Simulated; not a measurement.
# The puckered GeS bilayer (AB) between two gates, part 2 of 3

Aim: screening and gap of the neutral puckered GeS bilayer (AB) between oppositely charged gates.

Plane-wave DFT, PBE-D3(BJ), built-in PAW.

So far. Step 2 (Relaxing the slab): The lattice constant a goes from 4.470 to 4.295 Å.

### Step 3. Gated layer, displacement field 0, start network

The slab is cut off from its images along the normal. Two sheets of opposite charge stand for the gates, so the stack stays neutral in a displacement field; barriers ahead of the sheets keep electrons from leaking to them. The uncharged case sets the zero.

The cell differs from the one that the last finished run ended in (c 46.780 → 45.868 Å).

Contents of input.yaml:

```yaml
crystal:
  lattice:
    - [4.2950404585, 0.0, 0.0]
    - [0.0, 3.6931384955, 0.0]
    - [0.0, 0.0, 45.8677828348]
  atoms:
    - { symbol: Ge, position: [0.0584105037, 0.0, 0.4131440159] }
    - { symbol: S, position: [0.4382972625, 0.5, 0.4181388651] }
    - { symbol: S, position: [0.9409356392, 0.0, 0.464617854] }
    - { symbol: Ge, position: [0.5623565946, 0.5, 0.4699331109] }
    - { symbol: Ge, position: [0.0623565946, 0.5, 0.5300668891] }
    - { symbol: S, position: [0.4409356392, 0.0, 0.535382146] }
    - { symbol: S, position: [0.9382972625, 0.5, 0.5818611349] }
    - { symbol: Ge, position: [0.5584105037, 0.0, 0.5868559841] }
  periodic: [true, true, false]
  symmetry: { detect: true }
kpoints:
  mp_grid: { grid: [16, 20, 1] }
  band_path:
    path:
      - [0, 0, 0]
      - [0.5, 0, 0]
      - [0.5, 0.5, 0]
      - [0, 0, 0]
      - [0, 0.5, 0]
      - [0.5, 0.5, 0]
    npoints: 16
hamiltonian:
  xc: pbe
  dispersion: d3bj
scf:
  occupations: { method: fermi_dirac, width: 0.02585 }
  convergence: { dr2_threshold: 1.0e-10 }
output:
  forces: true
  eigenvalues: true
  dos: { projected: true, e_range: [-3, 3], de: 0.01 }
  write_potential: true
  write_density: true
  volumetric_format: npy
  elf: true
external_charges:
  - { charge: 0, barrier: 10, axis: 3, height: 30.418, sigma: 0.25 }
  - { charge: 0, barrier: 10, axis: 3, height: 15.45, sigma: 0.25 }
```

Started as:

```console
$ dft run input.yaml --threads 4 --pin off --max-ram 8192MiB --backend cpu --events-out ev --progress --plain --runs-dir out
```

Numbers of over 12 decimals in the logs are rounded to 6 here.

Log:

```text
[...]
Crystal: 8 atoms, lattice volume = 727.563 Å³
Basis set: ecut = 420 eV, 14255 PW (Γ), exchange–correlation on 60×50×640 points (8 copies of the dense FFT grid, shifted against one another)
Bands: 48, of which v1, the nominal top of the filled ones, is band 40 counted from 1 (39 counted from 0)
Symmetry: 2 space group operations
k-points: 99 of 320 (time reversal used)
[...]
SCF iter   1: F=—  HF=-20792.315690 eV  |F-HF|=—  |Δ(HF+E_count)|=         —  Δρ=1.01e-3  dr2=2.24e-2  ethr=1.77e-3  ⟨swp⟩=12.5  Hψ=28037  notcnv=0  defer=6
[...]
SCF iter  13: F=-20792.312134 eV  HF=-20792.312134 eV  |F-HF|=1.31e-9  |Δ(HF+E_count)|=  6.29e-10  Δρ=4.15e-8  dr2=1.00e-11  ethr=1.00e-12  ⟨swp⟩=18.6  Hψ=39824  notcnv=0
[...]
SCF 1 converged in 13 iterations: F = -20792.312134 eV  dr2 = 1.00e-11
[...]
NSCF: frozen V_eff on 81 k-points
SCF converged after 13 iterations
Free energy (F): -20792.312134 eV
[...]
Internal energy: -20792.312134 eV  (E = F + TS)
E sigma→0 (E₀):  -20792.312134 eV
Fermi energy:    -4.144793 eV
[...]
--- Forces (eV/Å), atoms and charges each counted from 1 ---
  atom   1  Ge    -0.00480034     0.00000000     0.00834014
  atom   2  S      0.00485277     0.00000000     0.00092318
  atom   3  S      0.00365061     0.00000000     0.00050053
  atom   4  Ge    -0.00370197     0.00000000    -0.00038645
  atom   5  Ge    -0.00370204     0.00000000     0.00038730
  atom   6  S      0.00365022     0.00000000    -0.00050082
  atom   7  S      0.00485207     0.00000000    -0.00092273
  atom   8  Ge    -0.00479929     0.00000000    -0.00833488
  external charge   1     0.00000000     0.00000000     0.00988294
  external charge   2     0.00000000     0.00000000    -0.00988916
  max |Σ_I F_I| component, the external charges' with the atoms': 2.04e-6 eV/Å
--- Band table (eV; the first three rows and the last of 99) ---
  k-point 0: bands = [... 36 lower, -6.5044, -6.4300, -5.2527, -4.8727, -3.4231, -2.2116, -2.0403, -2.0375, ... 4 higher]
  k-point 1: bands = [... 36 lower, -6.5609, -6.3386, -5.2529, -4.8867, -3.4060, -2.1844, -1.9465, -1.9331, ... 4 higher]
  k-point 2: bands = [... 36 lower, -6.4307, -6.2306, -5.2599, -4.9370, -3.3537, -2.1520, -1.6844, -1.6412, ... 4 higher]
  k-point 98: bands = [... 36 lower, -6.3269, -6.3269, -6.2997, -6.2997, -1.5938, -1.5938, -1.4426, -1.4426, ... 4 higher]
```

Elapsed: 49 s, on 4 threads of AMD EPYC 9R45, shared host; peak memory 3.1 GiB.

Numbers from this step:

```yaml
gap_on_the_k_mesh: 1.450 eV
gap_along_the_path: 1.450 eV
smallest_direct_gap_along_the_path: 1.450 eV
gap_the_smaller_of_path_and_mesh: 1.450 eV
potential_beyond_the_upper_barrier_and_gate_less_the_barrier_from_the_fermi_level: 4.145 eV
```

Running mean over a fixed 2.7 Å (it still follows the layers) of the planar mean; beyond a gate it holds the 10 eV model barrier. The electron's electrostatic potential energy less the Fermi level by z:

```csv
z (Å),electron's electrostatic potential energy less the Fermi level (eV)
4,14.1
5,14.1
6,14.1
7,14.1
8,14.1
9,14.1
10,14.1
11,14.1
12,14.1
13,14.1
14,13.9
15,10.8
16,7.08
17,3.38
18,-1.28
19,-3.69
20,-5.40
21,-4.46
22,-3.40
23,-2.26
24,-3.54
25,-4.74
26,-5.20
27,-3.57
28,-0.623
29,3.82
30,7.58
31,11.3
32,14.0
33,14.1
34,14.1
35,14.1
36,14.1
37,14.1
38,14.1
39,14.1
40,14.1
41,14.1
42,14.1
```

The density of states has structure finer than the step of the table below, so its rows give means over 0.1 eV, whole bins alone (the curve runs from -3 to 2.02 eV). Peaks (eV: height): -2.89: 7.93, -1.99: 6.65, -1.75: 10.0, -1.60: 6.91, -1.39: 7.84, -1.15: 8.61, 1.93: 6.00.

Table of density of states by energy, zero at the Fermi level of the run, which the smearing sets inside the gap; means over each step:

energy (eV), density of states (states/eV a cell) and a bar:
```
     -2.9        7.4 #############################
     -2.8        6.7 ###########################
     -2.7        4.9 ###################
     -2.6        5.3 #####################
     -2.5        3.6 ##############
     -2.4        2.2 #########
     -2.3        2.1 ########
     -2.2        2.7 ###########
     -2.1        5.5 ######################
     -2.0        6.2 #########################
     -1.9        5.5 ######################
     -1.8        7.6 ##############################
     -1.7        6.9 ###########################
     -1.6        5.9 #######################
     -1.5        5.3 #####################
     -1.4        6.6 ##########################
     -1.3        5.1 ####################
     -1.2        5.6 ######################
     -1.1        4.1 ################
     -1.0        2.5 ##########
     -0.9        1.9 ########
     -0.8        1.3 #####
     -0.7        0.1 
     -0.6        0.0 
     -0.5        0.0 
     -0.4        0.0 
     -0.3        0.0 
     -0.2        0.0 
     -0.1        0.0 
      0.0        0.0 
      0.1        0.0 
      0.2        0.0 
      0.3        0.0 
      0.4        0.0 
      0.5        0.0 
      0.6        0.0 
      0.7        0.2 #
      0.8        0.8 ###
      0.9        1.3 #####
      1.0        2.5 ##########
      1.1        3.3 #############
      1.2        4.4 #################
      1.3        4.9 ###################
      1.4        4.2 ################
      1.5        4.6 ##################
      1.6        4.9 ###################
      1.7        5.3 #####################
      1.8        4.3 #################
      1.9        5.0 ####################
```

Projected DOS per atom over height of the atomic layer and energy from the Fermi level. Layers: GeS GeS GeS GeS from below.

Ten even steps from '_' (0.00 states/eV) to '@' (0.96 states/eV), each cell a mean:
```
**++++**
++****++
==****==
++++++++
::----::
________
________
________
________
________
________
________
........
========
########
########
@@%%%%@@
########
==----==
--------
********
@@%%%%@@
```
Columns: height of the atomic layer (Å) from 19.1 to 26.8 (not evenly spaced); rows upwards: energy from the Fermi level (eV) from -2.98 to 2.02.

Electronic bands along the path, in eV, zero at the Fermi level of the run, which the smearing sets inside the gap:

```csv
point,band 37,band 38,band 39,band 40,band 41,band 42,band 43,band 44
Γ,-2.36,-2.29,-1.11,-0.73,0.72,1.93,2.10,2.11
halfway,-1.80,-1.47,-1.22,-1.14,1.26,1.32,1.90,2.15
X,-1.30,-1.30,-1.06,-1.06,1.29,1.29,1.63,1.63
halfway,-2.12,-2.12,-1.56,-1.56,2.04,2.04,2.95,2.95
S,-2.18,-2.18,-2.15,-2.15,2.55,2.55,2.70,2.70
halfway,-2.12,-1.89,-1.39,-1.16,1.30,1.62,2.21,2.23
Γ,-2.36,-2.29,-1.11,-0.73,0.72,1.93,2.10,2.11
halfway,-1.86,-1.76,-1.28,-1.27,1.17,1.34,1.52,2.26
Y,-2.05,-1.79,-1.77,-1.61,1.08,1.10,1.20,1.25
halfway,-2.21,-2.20,-1.87,-1.85,1.63,1.79,2.26,2.30
S,-2.18,-2.18,-2.15,-2.15,2.55,2.55,2.70,2.70
```

Valence density in the ca plane at fractional y = 0.000, with atoms of Ge and S within 0.2 Å of it. It is the smooth field of the valence electrons, not physical close to the nuclei.

Ten steps, logarithmic in the rise over the least value, from '0' (0 e/Å³) to '9' (34 e/Å³), each cell a mean:
```
00000000000000000001245311221222000000000000
00000000000000000000111111222221000000000000
00000000000000000000000000122210000000000012
00000000000000000000000000011100000112211125
00000000000000000000000000000000000223321149
00000000000000000000000000000000001231232136
00000000000000000000000000000000001222222112
00000000000000000000011100000000000122221001
00000000000000000000134210011110000011110000
00000000000000000001379621122221000000000000
00000000000000000001489621232221000000000000
```
Columns run along c (16.0 Å, from fractional 0.24 to 0.59 of the cell), rows up along a (4.3 Å). Atoms in or near the plane, at fractional coordinates: Ge at (0.41, 0.06), S at (0.46, 0.94), S at (0.54, 0.44), Ge at (0.59, 0.56).

ELF in the ca plane at fractional y = 0.000, with atoms of Ge and S within 0.2 Å of it. It is the smooth field of the valence electrons, not physical close to the nuclei.

Values, 6 rows by 16 columns, each cell a mean:
```
0.00 0.00 0.00 0.00 0.01 0.24 0.81 0.64 0.36 0.71 0.35 0.70 0.05 0.06 0.04 0.12
0.00 0.00 0.00 0.00 0.00 0.03 0.23 0.41 0.22 0.43 0.72 0.36 0.19 0.62 0.38 0.22
0.00 0.00 0.00 0.00 0.00 0.00 0.01 0.03 0.04 0.08 0.21 0.06 0.56 0.74 0.75 0.21
0.00 0.00 0.00 0.00 0.00 0.00 0.03 0.12 0.13 0.05 0.06 0.04 0.56 0.42 0.71 0.38
0.00 0.00 0.00 0.00 0.00 0.06 0.38 0.38 0.23 0.31 0.62 0.30 0.24 0.70 0.55 0.18
0.00 0.00 0.00 0.00 0.01 0.27 0.80 0.36 0.14 0.68 0.71 0.72 0.06 0.19 0.11 0.04
```
Columns run along c (16.0 Å, from fractional 0.24 to 0.59 of the cell), rows up along a (4.3 Å). Atoms in or near the plane, at fractional coordinates: Ge at (0.41, 0.06), S at (0.46, 0.94), S at (0.54, 0.44), Ge at (0.59, 0.56).

Electrostatic potential energy in the ca plane at fractional y = 0.000, with atoms of Ge and S within 0.2 Å of it. With pseudopotentials it is smooth inside the atoms' cores, unlike the true potential.

Values in eV, 6 rows by 16 columns, each cell a mean:
```
 10  10  10  10   6   0  -1 -16 -22 -17 -38 -12  -1  -1  -1  -3
 10  10  10  10   6   0   0  -2  -3  -4 -16  -3  -1  -4  -4 -18
 10  10  10  10   6   0   0  -1  -1  -1  -2  -1  -3 -31 -18 -32
 10  10  10  10   6   0  -1  -3  -4  -1  -1  -1  -6 -37 -23 -18
 10  10  10  10   6   0  -2 -17 -23  -4  -4  -1  -2 -14  -7  -3
 10  10  10  10   6   0  -2 -30 -38 -14 -34  -8  -1  -2  -1  -1
```
Columns run along c (16.0 Å, from fractional 0.24 to 0.59 of the cell; values clipped at the 3rd and 97th percentile), rows up along a (4.3 Å). Atoms in or near the plane, at fractional coordinates: Ge at (0.41, 0.06), S at (0.46, 0.94), S at (0.54, 0.44), Ge at (0.59, 0.56).

The gap, the smaller of path and mesh, is 1.450 eV.

### Step 4. Gated layer, displacement field 0.905 V/nm

input.yaml: that of step 3 with these lines changed.

```diff
@@ -36,3 +36,2 @@
   eigenvalues: true
-  dos: { projected: true, e_range: [-3, 3], de: 0.01 }
   write_potential: true
@@ -40,5 +39,6 @@
   volumetric_format: npy
-  elf: true
 external_charges:
   - { charge: 0, barrier: 10, axis: 3, height: 30.418, sigma: 0.25 }
+  - { charge: -0.007931, axis: 3, height: 31.918, sigma: 0.5 }
   - { charge: 0, barrier: 10, axis: 3, height: 15.45, sigma: 0.25 }
+  - { charge: 0.007931, axis: 3, height: 13.95, sigma: 0.5 }
```

Log:

```text
[...]
Crystal: 8 atoms, lattice volume = 727.563 Å³
Basis set: ecut = 420 eV, 14255 PW (Γ), exchange–correlation on 60×50×640 points (8 copies of the dense FFT grid, shifted against one another)
Bands: 48, of which v1, the nominal top of the filled ones, is band 40 counted from 1 (39 counted from 0)
Symmetry: 2 space group operations
k-points: 99 of 320 (time reversal used)
[...]
SCF iter   1: F=—  HF=-20793.233528 eV  |F-HF|=—  |Δ(HF+E_count)|=         —  Δρ=1.74e-2  dr2=3.54e0  ethr=3.10e-3  ⟨swp⟩=11.9  Hψ=26513  notcnv=0
[...]
SCF iter  17: F=-20792.309369 eV  HF=-20792.309369 eV  |F-HF|=3.24e-10  |Δ(HF+E_count)|=  1.06e-10  Δρ=4.00e-8  dr2=2.18e-11  ethr=1.00e-12  ⟨swp⟩=21.8  Hψ=37450  notcnv=0
[...]
SCF 1 converged in 17 iterations: F = -20792.309369 eV  dr2 = 2.18e-11
[...]
SCF converged after 17 iterations
Free energy (F): -20792.309369 eV
[...]
Internal energy: -20792.309369 eV  (E = F + TS)
E sigma→0 (E₀):  -20792.309369 eV
Fermi energy:    -4.144522 eV
[...]
--- Forces (eV/Å), atoms and charges each counted from 1 ---
  atom   1  Ge    -0.00245976     0.00000000     0.02829230
  atom   2  S     -0.00205441     0.00000000    -0.01947608
  atom   3  S      0.00996325     0.00000000    -0.02110714
  atom   4  Ge    -0.00288401     0.00000000     0.02209833
  atom   5  Ge    -0.00449209     0.00000000     0.02258457
  atom   6  S     -0.00269287     0.00000000    -0.02230793
  atom   7  S      0.01175447     0.00000000    -0.02111321
  atom   8  Ge    -0.00713280     0.00000000     0.01217255
  external charge   1     0.00000000     0.00000000     0.00933264
  external charge   2     0.00000000     0.00000000    -0.00035898
  external charge   3     0.00000000     0.00000000    -0.01047609
  external charge   4     0.00000000     0.00000000     0.00035853
  max |Σ_I F_I| component, the external charges' with the atoms': 1.79e-6 eV/Å
--- Band table (eV; the first three rows and the last of 99) ---
  k-point 0: bands = [... 36 lower, -6.5018, -6.4282, -5.2548, -4.8716, -3.4246, -2.2122, -2.0612, -2.0173, ... 4 higher]
  k-point 1: bands = [... 36 lower, -6.5635, -6.3366, -5.2551, -4.8855, -3.4076, -2.1846, -1.9641, -1.9166, ... 4 higher]
  k-point 2: bands = [... 36 lower, -6.4338, -6.2284, -5.2622, -4.9356, -3.3553, -2.1522, -1.6930, -1.6354, ... 4 higher]
  k-point 98: bands = [... 36 lower, -6.3538, -6.3221, -6.3008, -6.2783, -1.6110, -1.5778, -1.4754, -1.4112, ... 4 higher]
```

It took 54 s on 4 threads; peak memory 2.6 GiB.

Numbers from this step:

| Item | Value |
| --- | --- |
| gap on the k-mesh | 1.447 eV |
| gap along the path | 1.447 eV |
| smallest direct gap along the path | 1.447 eV |
| gap, the smaller of path and mesh | 1.447 eV |
| potential beyond the upper barrier and gate, less the barrier, from the Fermi level | 4.519 eV |

Electronic bands along the path, in eV, zero at the Fermi level of the run, which the smearing sets inside the gap:

```csv
point,band 37,band 38,band 39,band 40,band 41,band 42,band 43,band 44
Γ,-2.36,-2.28,-1.11,-0.73,0.72,1.93,2.08,2.13
halfway,-1.81,-1.47,-1.22,-1.13,1.26,1.32,1.90,2.15
X,-1.31,-1.29,-1.07,-1.04,1.28,1.29,1.62,1.65
halfway,-2.12,-2.11,-1.57,-1.55,2.03,2.05,2.94,2.96
S,-2.21,-2.18,-2.16,-2.13,2.53,2.57,2.67,2.73
halfway,-2.12,-1.89,-1.39,-1.16,1.30,1.62,2.20,2.23
Γ,-2.36,-2.28,-1.11,-0.73,0.72,1.93,2.08,2.13
halfway,-1.87,-1.75,-1.30,-1.25,1.16,1.34,1.52,2.26
Y,-2.06,-1.81,-1.75,-1.61,1.07,1.09,1.20,1.25
halfway,-2.21,-2.20,-1.87,-1.85,1.63,1.79,2.26,2.30
S,-2.21,-2.18,-2.16,-2.13,2.53,2.57,2.67,2.73
```

The gap, the smaller of path and mesh, is 1.447 eV.

### Step 5. Gated layer, displacement field 1.81 V/nm

input.yaml: that of step 4 with these lines changed.

```diff
@@ -41,4 +41,4 @@
   - { charge: 0, barrier: 10, axis: 3, height: 30.418, sigma: 0.25 }
-  - { charge: -0.007931, axis: 3, height: 31.918, sigma: 0.5 }
+  - { charge: -0.015862, axis: 3, height: 31.918, sigma: 0.5 }
   - { charge: 0, barrier: 10, axis: 3, height: 15.45, sigma: 0.25 }
-  - { charge: 0.007931, axis: 3, height: 13.95, sigma: 0.5 }
+  - { charge: 0.015862, axis: 3, height: 13.95, sigma: 0.5 }
```

Log:

```text
[...]
Crystal: 8 atoms, lattice volume = 727.563 Å³
Basis set: ecut = 420 eV, 14255 PW (Γ), exchange–correlation on 60×50×640 points (8 copies of the dense FFT grid, shifted against one another)
Bands: 48, of which v1, the nominal top of the filled ones, is band 40 counted from 1 (39 counted from 0)
Symmetry: 2 space group operations
k-points: 99 of 320 (time reversal used)
[...]
--- Band table (eV; the first three rows and the last of 99) ---
  k-point 0: bands = [... 36 lower, -6.4945, -6.4231, -5.2611, -4.8683, -3.4294, -2.2140, -2.0839, -1.9966, ... 4 higher]
  k-point 1: bands = [... 36 lower, -6.5707, -6.3310, -5.2614, -4.8820, -3.4123, -2.1853, -1.9880, -1.8961, ... 4 higher]
  k-point 2: bands = [... 36 lower, -6.4427, -6.2222, -5.2690, -4.9315, -3.3599, -2.1527, -1.7118, -1.6259, ... 4 higher]
  k-point 98: bands = [... 36 lower, -6.3817, -6.3453, -6.2757, -6.2578, -1.6294, -1.5630, -1.5094, -1.3811, ... 4 higher]
[key lines of the parts left out:]
SCF converged after 16 iterations
Free energy (F): -20792.301075 eV
Fermi energy:    -4.143787 eV
```

Wall time 52 s (4 threads); peak memory 2.6 GiB.

The gap, the smaller of path and mesh, is 1.439 eV.

### Step 6. Gated layer, displacement field 2.71 V/nm

input.yaml: that of step 5 with these lines changed.

```diff
@@ -41,4 +41,4 @@
   - { charge: 0, barrier: 10, axis: 3, height: 30.418, sigma: 0.25 }
-  - { charge: -0.015862, axis: 3, height: 31.918, sigma: 0.5 }
+  - { charge: -0.023793, axis: 3, height: 31.918, sigma: 0.5 }
   - { charge: 0, barrier: 10, axis: 3, height: 15.45, sigma: 0.25 }
-  - { charge: 0.015862, axis: 3, height: 13.95, sigma: 0.5 }
+  - { charge: 0.023793, axis: 3, height: 13.95, sigma: 0.5 }
```

Log:

```text
[...]
Crystal: 8 atoms, lattice volume = 727.563 Å³
Basis set: ecut = 420 eV, 14255 PW (Γ), exchange–correlation on 60×50×640 points (8 copies of the dense FFT grid, shifted against one another)
Bands: 48, of which v1, the nominal top of the filled ones, is band 40 counted from 1 (39 counted from 0)
Symmetry: 2 space group operations
k-points: 99 of 320 (time reversal used)
[...]
--- Band table (eV; the first three rows and the last of 99) ---
  k-point 0: bands = [... 36 lower, -6.4838, -6.4151, -5.2712, -4.8630, -3.4373, -2.2173, -2.1066, -1.9769, ... 4 higher]
  k-point 1: bands = [... 36 lower, -6.5784, -6.3224, -5.2717, -4.8765, -3.4202, -2.1864, -2.0132, -1.8764, ... 4 higher]
  k-point 2: bands = [... 36 lower, -6.4564, -6.2129, -5.2800, -4.9251, -3.3677, -2.1537, -1.7348, -1.6206, ... 4 higher]
  k-point 98: bands = [... 36 lower, -6.4104, -6.3694, -6.2516, -6.2382, -1.6489, -1.5494, -1.5446, -1.3524, ... 4 higher]
[key lines of the parts left out:]
SCF converged after 17 iterations
Free energy (F): -20792.287254 eV
Fermi energy:    -4.142896 eV
```

The job ended after 54 s (4 threads; peak memory 2.6 GiB; 3.6 min of CPU time).

The electronic bands at the labelled points (eV, zero at the Fermi level of the run, which the smearing sets inside the gap):

```csv
point,band 37,band 38,band 39,band 40,band 41,band 42,band 43,band 44
Γ,-2.34,-2.27,-1.13,-0.72,0.71,1.93,2.04,2.17
halfway,-1.82,-1.48,-1.23,-1.12,1.24,1.31,1.89,2.15
X,-1.35,-1.30,-1.08,-1.01,1.26,1.28,1.60,1.68
halfway,-2.14,-2.12,-1.58,-1.53,2.00,2.05,2.92,2.97
S,-2.27,-2.23,-2.11,-2.10,2.49,2.59,2.60,2.79
halfway,-2.14,-1.88,-1.41,-1.15,1.28,1.61,2.16,2.25
Γ,-2.34,-2.27,-1.13,-0.72,0.71,1.93,2.04,2.17
halfway,-1.90,-1.73,-1.35,-1.21,1.15,1.32,1.53,2.26
Y,-2.06,-1.88,-1.69,-1.61,1.04,1.06,1.24,1.25
halfway,-2.23,-2.21,-1.87,-1.84,1.62,1.77,2.27,2.29
S,-2.27,-2.23,-2.11,-2.10,2.49,2.59,2.60,2.79
```

The gap, the smaller of path and mesh, is 1.426 eV.

[end of part 2 of 3]

[Logs are printed without paths, hosts, clocks, repeated set-up lines and the standing remarks that a program may print on its own settings, such as how far it seeks lower states.]

[Hosts, paths, dates, database ids (printed as entryN), source tags and the programs' standing remarks are cut or masked in the printed files.]

[Maps of the electrostatic potential energy from the program leave out the sawtooth potential of an applied field or a dipole correction, so their vacuum need not be flat; planar profiles and work functions include it.]
